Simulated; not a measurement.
Two G0W0 runs on GeSO (1T monolayer (Janus)).

The cell holds 3 atoms: 1 Ge, 1 O and 1 S. Cell: a = 3.124 Å, b = 3.124 Å, c = 27.900 Å, α = 90.0°, β = 90.0°, γ = 120.0°. Vacuum lies along c.

```xyz
3
Lattice="3.1242 0.0000 0.0000 -1.5621 2.7057 0.0000 0.0000 0.0000 27.9000" Properties=species:S:1:pos:R:3
Ge    0.0000    0.0000   14.2081
O     0.0000    1.8038   15.1143
S     1.5621    0.9019   12.7857
```

The structure was relaxed with LDA. The runs that relaxed it are not among those shown.

The first (start LDA, 6×6×1 mesh, 212 empty bands, screening to 54 eV, PAW set soft_1 files; 4 threads of Arm Neoverse V1, shared host) gave, on its mesh: starting gap 0.45 eV, G0W0 gap 1.87 eV, mean of 1 + 4πα/V (set by the cell height) 3.10, 43 s.

Question: The second changes frequency model from contour deformation to plasmon pole. What does it give?

It gave: starting gap 0.45 eV, G0W0 gap 1.68 eV, mean of 1 + 4πα/V (set by the cell height) 3.10, 38 s. The G0W0 gap moves by −0.19 eV, +0.00 eV from the start and −0.19 eV from the correction. Σc changes by −0.04 eV at the valence top and −0.23 eV at the conduction bottom, and Σx − Vxc between them by +0.00 eV.

Limits: not at the basis limit; coarse mesh for a sheet; no spin-orbit coupling.

[Paths, hosts, dates, memory and timing lines, banners, echoed tables and standing remarks are left out of the program output.]

[Logs are printed without paths, hosts, clocks, repeated set-up lines and the standing remarks that a program may print on its own settings, such as how far it seeks lower states.]

[Runs of the session that timed out or met a known fault of the program may be left out.]

[Cells called generated may have been cut or substituted from an entry of the Crystallography Open Database or the Materials Project.]

[Hosts, paths, dates, database ids (printed as entryN), source tags and the programs' standing remarks are cut or masked in the printed files.]
